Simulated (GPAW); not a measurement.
Consider zinc-blende (ZnSe)1-x(BeSe)x, x = 0.875.

```xyz
16
Lattice="0.0000 5.2051 5.2051 5.2051 0.0000 5.2051 5.2051 5.2051 0.0000" Properties=species:S:1:pos:R:3 pbc="T T T"
Be    5.2027    0.0084    5.2040
Se    1.3028    1.3016    1.3051
Be    7.8013    2.6075    5.2075
Se    3.8353    3.9762    1.2352
Be    2.6081    5.1970    7.8017
Se    3.8409    1.2374    3.9573
Zn    5.1974    2.6078    2.5935
Se    6.5687    3.9649    3.9595
Be    0.0035    2.6042    2.6052
Se    1.3028    3.9057    3.9108
Be    2.6022    5.2079    2.6085
Se    3.9053    6.5123    3.9084
Be    7.8094    7.7986    5.2031
Se    3.9110    3.8986    6.5011
Be    5.2114    5.2045    5.2021
Se    6.5678    6.4419    6.4461
```

Absorber: atom 2, with 4 Be at 2.25 Å (tetrahedral). Method: GPAW, LDA, excited-electron core hole (neutral cell), 16-atom cell with 7.4 Å between holes, 4×4×4 k points, dipole transitions, Gaussian full width 2.33 eV up to 4 eV, rising linearly to 3.5 eV at 25 eV.

**Question.** Where do the maxima of the Se K edge fall?

Main maxima up to 26 eV above the zero (height): 3.8 eV (1.80) and 23.6 eV (0.77). A K edge sees empty p states on the absorber. 

The Se K spectrum (energy from the bottom of the conduction band, which holds the excited electron; intensity scaled to a mean of 1 over the first 20 eV):

```csv
E (eV),intensity
-2.00,0.00
-1.25,0.01
-0.50,0.05
0.25,0.19
1.00,0.48
1.75,0.91
2.50,1.38
3.25,1.72
4.00,1.79
4.75,1.60
5.50,1.44
6.25,1.42
7.00,1.37
7.75,1.25
8.50,1.17
9.25,1.14
10.00,1.09
10.75,1.01
11.50,0.97
12.25,0.91
13.00,0.80
13.75,0.68
14.50,0.60
15.25,0.58
16.00,0.60
16.75,0.64
17.50,0.68
18.25,0.73
19.00,0.76
19.75,0.76
20.50,0.74
21.25,0.73
22.00,0.74
22.75,0.76
23.50,0.77
24.25,0.77
25.00,0.75
25.75,0.74
26.50,0.73
```

The script folds with a Gaussian, whereas the core hole's own line is a Lorentzian, so the onset is too steep and the first peak too high. Lifetime broadening is put in by hand, and intensities beyond about 20 eV depend on it and on the partial waves; weight that the partial waves miss at high energy is lost.

Measured cost of the runs behind these results (GPAW, LDA, Be7ZnSe8, 16 atoms, k-mesh 3×3×3, cutoff 400 eV), all on 4 MPI ranks of AMD EPYC 7R13 (Zen 3), shared host:

| run | spectrum's k-mesh | empty bands | core hole | wall time |
| --- | --- | --- | --- | --- |
| SCF | – | – | – | 31 s |
| core-level spectrum | 4×4×4 | 145 | XCH | 2.4 min |

[Banner, clock and machine lines of the logs are left out without a mark of their own.]

[Logs are printed without paths, hosts, clocks, repeated set-up lines and the standing remarks that a program may print on its own settings, such as how far it seeks lower states.]

[Hosts, paths, dates, database ids (printed as entryN), source tags and the programs' standing remarks are cut or masked in the printed files.]

[Lists of maxima count a maximum above −3 eV only where it reaches 4 % of the highest in the window and stands out from its surroundings by 2 % of it (1.5 % where it reaches 55 %); shoulders and weaker maxima are passed over, and of the rest the first, up to two pre-edge ones and the few strongest are named.]
